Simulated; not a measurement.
# C_i (6-fold void) (−2) in a 54-atom cell of SiC (F-43m), part 2 of 2

How does the lattice of SiC (F-43m) respond to C_i (6-fold void) at charge −2, and which states lie at the filling edge? The model is a cell of 54 host atoms with 1 C put in.

Plane-wave PAW DFT, r2SCAN; relaxation and single points of a defect supercell at fixed charge in a uniform background.

So far. Step 2 (Relaxing the atoms, r2SCAN): Among the atoms that came to bonding distance: C24–C55 1.41 Å (from 1.81).

### Step 3. Single point

Level of this step: plane-wave PAW DFT, r2SCAN; single point of a charged defect supercell on the structure relaxed with r2SCAN; PAW set soft_1.

This run also reports how far each state near the gap is spread, and the spin density at the nuclei.

Contents of qm2_M2.point/input.yaml:

```yaml
crystal:
  checkpoint: "../qm2_M2.relax.run"
  host: checkpoint
total_charge: -2
basis:
  ecutwfc: 500
  xc_grid: 2
hamiltonian:
  xc: r2scan
  pseudopotentials: { kind: paw, paw: { folder: soft_1 } }
kpoints:
  mp_grid: { grid: [2, 2, 2], shift: [0.5, 0.5, 0.5] }
magnetization:
  spin_polarized: true
  initial_magnetization: 2
  spin_locking: { lock_magnetization: hard }
scf:
  occupations: { method: fixed }
  max_iter: 60
output:
  forces: true
  eigenvalues: true
  charged_corrections:
    epsilon: 7.06
    static_epsilon: 10.43
    defect_position: [0.208333, 0.208333, 0.708333]
  eigenstates: { localisation: true }
  populations: true
  efg: {}
  band_densities: [{ bands: [v1, v1] }, { bands: [c1, c1] }]
  write_density: true
  write_potential: true
  volumetric_format: npy
checkpoint:
  read: "../qm2_M2.relax.run"
  write: "../qm2_M2.point.run"
  compress: false
  write_wavefunctions: false
  write_every: 100000
```

Run with:

```sh
$ dft run input.yaml --threads 4 --pin off --max-ram 7536MiB --backend cpu --events-out ev --progress --plain --runs-dir out
```

Numbers of over 12 decimals in the logs are rounded to 6 here.

Output:

```text
[...]
crystal.checkpoint: the structure is that of <dir>, a `relax` run, at its step 13: its result, under r2scan at a charge of -2 e; 55 atoms read, 0 with a starting moment; crystal.structure_sha256 for this input is
[...]
Crystal: 55 atoms, lattice volume = 558.142 Å³
Basis set: ecut = 500 eV, 14163 PW (Γ), exchange–correlation on 144×144×144 points (8 copies of the dense FFT grid, shifted against one another)
Bands: 167, of which v1, the nominal top of the filled ones, is band 111 counted from 1 (110 counted from 0)
Symmetry: 1 space group operations
[...]
k-points: 4 of 8 (time reversal used)
[...]
Stability of the state it starts from, as read at its close in the collinear treatment: not read, because the mixer in use, unlike msr1, does not test its closes by its own steps (another_mixer); its run was given moments
Starting moments: Σ|m| = 2 μB on 55 of 55 sites; this step starts from the density that it was given
[...]
SCF iter   1: F=—  HF=-24287.070917 eV  |F-HF|=—  |Δ(HF+E_count)|=         —  Δρ=7.27e-7 (↑7.27e-7 ↓7.25e-7)  dr2=9.18e-9  dr2_τ=4.69e-11  dr2_m=2.62e-11  M=2.000 μB ∫|m|=2.099 μB  β_m=1.20  ethr=1.31e-11  ⟨swp⟩=3.5  Hψ=3139  notcnv=0
[...]
SCF iter   2: F=-24287.070917 eV  HF=-24287.070917 eV  |F-HF|=3.76e-9  |Δ(HF+E_count)|=   2.87e-9  Δρ=5.66e-7 (↑5.66e-7 ↓5.66e-7)  dr2=5.70e-9  dr2_τ=2.77e-11  dr2_m=2.51e-12  M=2.000 μB ∫|m|=2.099 μB  ethr=4.14e-12  ⟨swp⟩=7.0  Hψ=5912  notcnv=0
SCF 1 converged in 2 iterations: F = -24287.070917 eV  dr2 = 5.70e-9
[...]
this state was not tested for a lower state beside it, because the mixer in use, unlike msr1, does not test its closes by its own steps (another_mixer; see scf.mixing.algorithm and scf.lower_state_search)
SCF converged after 2 iterations
Magnetization: 2.0000 μB (112.0000 up, 110.0000 down)
Absolute magnetization: 2.1020 μB (∫|ρ↑−ρ↓|, with the PAW one-centre terms)
[...]
Per-site moments (μB) at R_I (Å): [(0.00433513, 0.769576), (-0.00156053, 0.781047), (0.00350737, 0.775494), [... 52 left out ...]
Free energy (F): -24287.070917 eV
[...]
Internal energy: -24287.070917 eV  (E = F + TS)
E sigma→0 (E₀):  -24287.070917 eV
Fermi energy:    11.933199 (↑ 11.954420, ↓ 11.017252) eV
[...]
--- Forces (eV/Å), atoms counted from 1 ---
  atom   1  Si     0.00534186    -0.00122339    -0.00287948
  atom   2  C     -0.00345700     0.00027614     0.00347685
  [... 3 atoms left out ...]
  atom   6  C     -0.00097313     0.00230000    -0.00641724
  [... 3 atoms left out ...]
  atom  10  C      0.00129337     0.00152256     0.00048726
  atom  11  Si     0.00153160    -0.00077355     0.00344596
  atom  12  C      0.00509235    -0.00190872     0.00364624
  [... 10 atoms left out ...]
  atom  23  Si     0.00185573     0.00858865    -0.00052510
  atom  24  C      0.00318977     0.00539385     0.00389119
  [... 2 atoms left out ...]
  atom  27  Si     0.00267738    -0.00001290     0.00391862
  [... 1 atom left out ...]
  atom  29  Si    -0.00739524    -0.00521989    -0.00761411
  [... 25 atoms left out ...]
  atom  55  C      0.00094491     0.00443746     0.00056059
  max |Σ_I F_I| component: 5.07e-3 eV/Å
--- PAW observables at the nuclei: V_zz in 10²¹ V/m², potentials from the cell's mean, atoms counted from 1 ---
  [... 2 lines on atoms farther from the defect left out ...]
  atom   2  C  V_zz =    -0.140511   η = 0.6758   by run symmetry: allowed
            electrostatic potential = -418.502552 V   contact ρ = 865.611441 e/Å³   contact ρ_s (e/Å³): all electrons +0.003254, valence -0.000132
  [... 6 lines on atoms farther from the defect left out ...]
  atom   6  C  V_zz =    -1.529790   η = 0.5851   by run symmetry: allowed
[...]
atom  10  C  V_zz =    -0.142260   η = 0.5126   by run symmetry: allowed
[...]
atom  11  Si V_zz =    +0.948175   η = 0.6844   by run symmetry: allowed
[...]
atom  12  C  V_zz =    -0.451041   η = 0.7916   by run symmetry: allowed
[...]
atom  23  Si V_zz =    -4.606596   η = 0.0826   by run symmetry: allowed
[...]
atom  24  C  V_zz =    -1.726099   η = 0.3864   by run symmetry: allowed
[...]
atom  27  Si V_zz =    +0.950138   η = 0.6812   by run symmetry: allowed
[...]
atom  29  Si V_zz =    -2.595724   η = 0.2186   by run symmetry: allowed
[...]
atom  55  C  V_zz =    +2.627559   η = 0.4470   by run symmetry: allowed
[...]
--- Charged-cell corrections in eV (Makov–Payne, q = -2.000 e, ε = 7.060 of the electrons, 10.430 with the ions) ---
[...]
E_corr1          = +1.430985  (monopole, q²α_M/2εL)
  F Makov-Payne    = n/a  (the rows are of the electrons' constant alone; dft place-levels tells what screens the charge)
[...]
--- Band table (eV; the first three rows and the last of 8) ---
[...]
[... further k-points left out ...]
--- Löwdin populations: 55 sites ---
  site symbol       q [e]    m [muB]
     0     Si      2.9732     0.0227
     1      C      4.9878    -0.0015
  [... 3 atoms left out ...]
     5      C      4.9942     0.0562
  [... 3 atoms left out ...]
     9      C      4.9878     0.0095
    10     Si      2.9609     0.0164
    11      C      4.9904     0.0170
  [... 10 atoms left out ...]
    22     Si      2.9909     0.0268
    23      C      4.7726     0.0776
  [... 2 atoms left out ...]
    26     Si      2.9609     0.0164
  [... 1 atom left out ...]
    28     Si      2.8874    -0.0063
  [... 25 atoms left out ...]
    54      C      4.6274     0.7898
  spilling = 0.011458 (of n_electrons = 222.000000)
--- Band densities, each state counted as filled ---
  window                                       electrons  max residual (eV)  cut levels
  bands: [v1, v1]                    1.000000 + 1.000000             1.2e-5           0
  bands: [c1, c1]                    1.000000 + 1.000000             1.5e-5           0
```

It took 48 s on 4 threads of Intel Xeon Platinum 8259CL at 2.50GHz (Skylake/Cascade Lake), shared host; peak memory 2.8 GiB; 3 min of CPU time.

States next to the filling edge at the first k-point, on the run's own zero (eigenstates.tsv). The participation number counts the atoms that a state is spread over, of 55; bands count from 0.

```tsv
spin	band	energy (eV)	occupation	participation	largest share on	share
down	104	8.759	1.00	39.6	C44	0.05
down	105	8.764	1.00	41.1	C44	0.04
down	106	9.233	1.00	39.3	C6	0.04
down	107	9.315	1.00	40.2	C26	0.04
down	108	9.419	1.00	16.4	C55	0.16
down	109	10.831	1.00	8.9	C24	0.23
down	110	12.168	0.00	46.3	Si23	0.06
down	111	12.348	0.00	49.9	Si3	0.03
down	112	12.552	0.00	47.2	Si3	0.04
down	113	12.884	0.00	46.8	Si23	0.05
down	114	12.918	0.00	21.8	C55	0.17
up	106	9.137	1.00	20.6	C55	0.12
up	107	9.277	1.00	39.7	C26	0.04
up	108	9.284	1.00	38.5	C55	0.05
up	109	10.563	1.00	8.5	C24	0.24
up	110	11.406	1.00	4.8	C55	0.43
up	111	11.954	1.00	40.1	Si23	0.08
up	112	12.291	0.00	50.3	Si3	0.03
up	113	12.449	0.00	47.3	Si3	0.04
up	114	12.730	0.00	45.6	Si23	0.05
up	115	13.040	0.00	52.0	Si25	0.03
up	116	13.159	0.00	47.6	Si37	0.03
```

Under r2SCAN at the first k-point of a 2×2×2 shifted mesh, the highest filled state is spin up, spread over 40 of 55 atoms, and the lowest empty one, 0.21 eV above it, is spin down, spread over 46 of 55 atoms.

Valence electrons by atom (Löwdin), nearest atoms first, with the excess over far atoms of the same element, which can also hold differences between inequivalent host sites (the log counts sites from 0):

```tsv
atom	distance from the centre (Å)	electrons	excess
C55	1.07	4.627	-0.368
Si11	1.79	2.961	-0.017
Si29	1.82	2.887	-0.090
C12	1.87	4.990	-0.005
C6	1.95	4.994	-0.001
Si23	2.03	2.991	0.013
C24	2.15	4.773	-0.223
Si27	2.80	2.961	-0.017
```

The largest moments in the atoms' spheres: C55 0.27, C6 0.04, C22 0.04, C24 0.04, Si19 0.02, Si41 0.02 μB.

Isotropic hyperfine couplings from the contact spin densities (Fermi contact term with core polarisation, no dipolar part), the largest:

```tsv
atom	isotope	distance from the centre (Å)	contact spin density (e/Å³)	A (MHz)
C55	13C	1.07	0.813	67.7
Si19	29Si	2.91	1.01	-66.8
Si41	29Si	3.63	1.01	-66.7
C6	13C	1.95	0.463	38.6
C22	13C	2.95	0.463	38.5
C42	13C	4.68	0.249	20.7
C20	13C	4.22	0.249	20.7
Si21	29Si	4.23	0.244	-16.0
Si5	29Si	3.63	0.243	-16.0
Si23	29Si	2.03	0.242	-16.0
```

Spin density in the ab plane at fractional z = 0.708, through the centre, with atoms of Si and C within 0.45 Å of it.

Ten even steps from '_' (-0.01 e/Å³) to '@' (0.49 e/Å³), each cell a mean:
```
____________________________________________________
____________________________________________________
____________________________________________________
____________________________________________________
____________________________________________________
____________________________________________________
____________________________________________________
____________________________________________________
____________________________________________________
____________________________________________________
____________________________________________________
____________________________________________________
____________________________________________________
____________________________________________________
____________________________________________________
____________________________________________________
____________________________________________________
____________________________________________________
__________..::::____________________________________
__________..--**==__________________________________
____________::%%@@::______..________________________
______..____..--**--..____......____________________
________________....________....____________________
____________________________________________________
```
Columns run along a (9.2 Å), rows up along b (9.2 Å). Atoms in or near the plane, at fractional coordinates: Si at (0.99, 0.00), C at (0.07, 0.08), Si at (0.00, 0.33), C at (0.08, 0.42), Si at (0.00, 0.67), C at (0.08, 0.75), Si at (0.33, 0.34), C at (0.41, 0.43), Si at (0.33, 0.67), C at (0.41, 0.75), Si at (0.67, 0.00), C at (0.75, 0.09), Si at (0.66, 0.34), C at (0.75, 0.42) and more.

Electrostatic potential energy in the ab plane at fractional z = 0.708, through the centre, with atoms of Si and C within 0.45 Å of it. With pseudopotentials it is smooth inside the atoms' cores, unlike the true potential.

Values in eV, 13 rows by 16 columns, each cell a mean:
```
-23  -3   9  -1 -22 -20   4  12  11   0 -19 -22  -1  10   1 -19
 -3   2  10  10   2  -5   2  11  12  11   5  -3   4  11  11   6
 -5 -25  -2   8   7   2 -22 -10   8   7   7 -15 -21   4   7   7
 -8 -16 -13  -2 -18 -11 -12 -20  -1 -16 -16  -7 -18  -5  -9 -18
-22  -2   9   4 -20 -21 -11   7   8 -12 -21 -19   4   9  -3 -21
-11   0  10  11   5  -9  -5   8  12   8  -5  -9   5  11  10   0
 -3 -15   5  10  10   4 -17  -3  10  10   8  -9  -9   9  11  10
 -3 -23 -13   1 -11  -4 -16 -24   0  -8  -7  -9 -28  -6  -1  -8
-19  -1   6   1 -22 -20  -7   6   5 -17 -20 -15   2   6  -7 -22
-20  -7  10  11  -2 -17 -10   9  12   3 -15 -17   3  11   8 -10
 -1   1  11  11  -6 -14  -3   0  11  12   8  -2   1  11  12  10
-11 -29  -2   8  -5 -30 -19 -13  -2   2   2 -11 -29  -3   4   3
-13  -8  -3  -6 -14  -6   2   8   5 -15 -20 -13  -6  -1 -12 -21
```
Columns run along a (9.2 Å; values clipped at the 3rd and 97th percentile), rows up along b (9.2 Å). Atoms in or near the plane, at fractional coordinates: Si at (0.99, 0.00), C at (0.07, 0.08), Si at (0.00, 0.33), C at (0.08, 0.42), Si at (0.00, 0.67), C at (0.08, 0.75), Si at (0.33, 0.34), C at (0.41, 0.43), Si at (0.33, 0.67), C at (0.41, 0.75), Si at (0.67, 0.00), C at (0.75, 0.09), Si at (0.66, 0.34), C at (0.75, 0.42) and more.

Valence density in the ab plane at fractional z = 0.708, through the centre, with atoms of Si and C within 0.45 Å of it. It is the smooth field of the valence electrons, not physical close to the nuclei.

Values in e/Å³, 13 rows by 16 columns, each cell a mean:
```
0.3 0.4 0.3 0.4 0.3 0.4 0.3 0.2 0.1 0.3 0.3 0.3 0.4 0.3 0.3 0.3
0.8 0.7 0.3 0.2 0.3 0.7 0.7 0.3 0.1 0.1 0.5 0.9 0.6 0.2 0.1 0.4
1.1 1.5 0.9 0.3 0.3 0.8 1.5 1.1 0.4 0.2 0.5 1.3 1.4 0.7 0.3 0.4
0.8 1.3 1.3 0.8 0.4 0.6 1.2 1.4 1.0 0.5 0.4 1.0 1.4 1.1 0.6 0.3
0.3 0.5 0.5 0.5 0.3 0.3 0.5 0.5 0.5 0.4 0.2 0.4 0.5 0.4 0.4 0.3
0.7 0.5 0.2 0.1 0.3 0.6 0.7 0.3 0.1 0.2 0.5 0.7 0.4 0.1 0.2 0.4
1.0 1.3 0.6 0.2 0.3 0.8 1.4 0.9 0.3 0.2 0.5 1.2 1.1 0.4 0.2 0.3
0.9 1.5 1.3 0.7 0.4 0.7 1.4 1.5 0.9 0.4 0.5 1.2 1.5 1.1 0.5 0.4
0.4 0.6 0.6 0.6 0.3 0.3 0.6 0.6 0.6 0.4 0.2 0.5 0.7 0.7 0.6 0.3
0.4 0.3 0.2 0.3 0.5 0.5 0.5 0.3 0.2 0.2 0.4 0.5 0.3 0.2 0.2 0.4
1.0 0.8 0.3 0.3 1.0 1.3 1.1 0.9 0.4 0.2 0.5 1.0 0.8 0.3 0.1 0.4
1.3 1.6 0.9 0.4 1.0 1.7 1.7 1.3 1.0 0.5 0.5 1.2 1.6 1.0 0.4 0.5
0.8 1.1 1.1 0.7 0.5 1.0 0.8 0.6 0.7 0.6 0.3 0.7 1.1 1.0 0.7 0.3
```
Columns run along a (9.2 Å), rows up along b (9.2 Å). Atoms in or near the plane, at fractional coordinates: Si at (0.99, 0.00), C at (0.07, 0.08), Si at (0.00, 0.33), C at (0.08, 0.42), Si at (0.00, 0.67), C at (0.08, 0.75), Si at (0.33, 0.34), C at (0.41, 0.43), Si at (0.33, 0.67), C at (0.41, 0.75), Si at (0.67, 0.00), C at (0.75, 0.09), Si at (0.66, 0.34), C at (0.75, 0.42) and more.

### Step 4. Results

| Quantity | Value |
| --- | --- |
| charge | −2 |
| total moment | 2.00 μB, locked in the input |
| energy over the lowest state of this charge, uncorrected | 0.10 eV |
| energy gained in the first finished relaxation of this state as set up | 5.99 eV, from the start as set up |
| largest displacement from the places given at the start | 1.07 Å |
| neighbours of C55 | C 1.41, Si 1.69, Si 1.83, C 2.53, C 2.53, Si 2.62, Si 2.62 Å |
| highest filled state at the first k-point | spin up, spread over 40 of 55 atoms |
| lowest empty state at the first k-point | 0.21 eV above it, spin down, spread over 46 of 55 atoms |

What this shows: At charge −2 the cell relaxes by 5.99 eV from its start (a figure that depends in part on that start) in its first finished relaxation; after the last one (r2SCAN) atoms stand up to 1.07 Å from the places given at the start; at the first k-point the highest filled state is spread over 40 of 55 atoms and the lowest empty one lies 0.21 eV above it. Another run of this charge, with another spin or start, lies 0.10 eV lower under r2SCAN at a 2×2×2 shifted mesh, a margin that sampling or further relaxation can turn. The energy fell by 5.989 eV from the randomly displaced start; against the sites as typed, C55 ends farthest off, by 1.07 Å, once the mean shift is taken out. C55 ends 1.07 Å from where it was put, so the defect's name tells the start alone. Under r2SCAN the spin or a carrier reads as spread out; as far as it is, those hyperfine couplings shrink as the cell grows and aren't those of a centre alone. Keep in mind: r2SCAN makes the gap too small and tends to spread out bound carriers.

[Logs are printed without paths, hosts, clocks, repeated set-up lines and the standing remarks that a program may print on its own settings, such as how far it seeks lower states.]

[Hosts, paths, dates, database ids (printed as entryN), source tags and the programs' standing remarks are cut or masked in the printed files.]

[A defect's name tells the site on which it was built; relaxed atoms can leave that site.]

[For some hosts the program warned that the k-mesh of the response run may be too coarse for force constants and the static dielectric constant; such warnings are not shown here.]
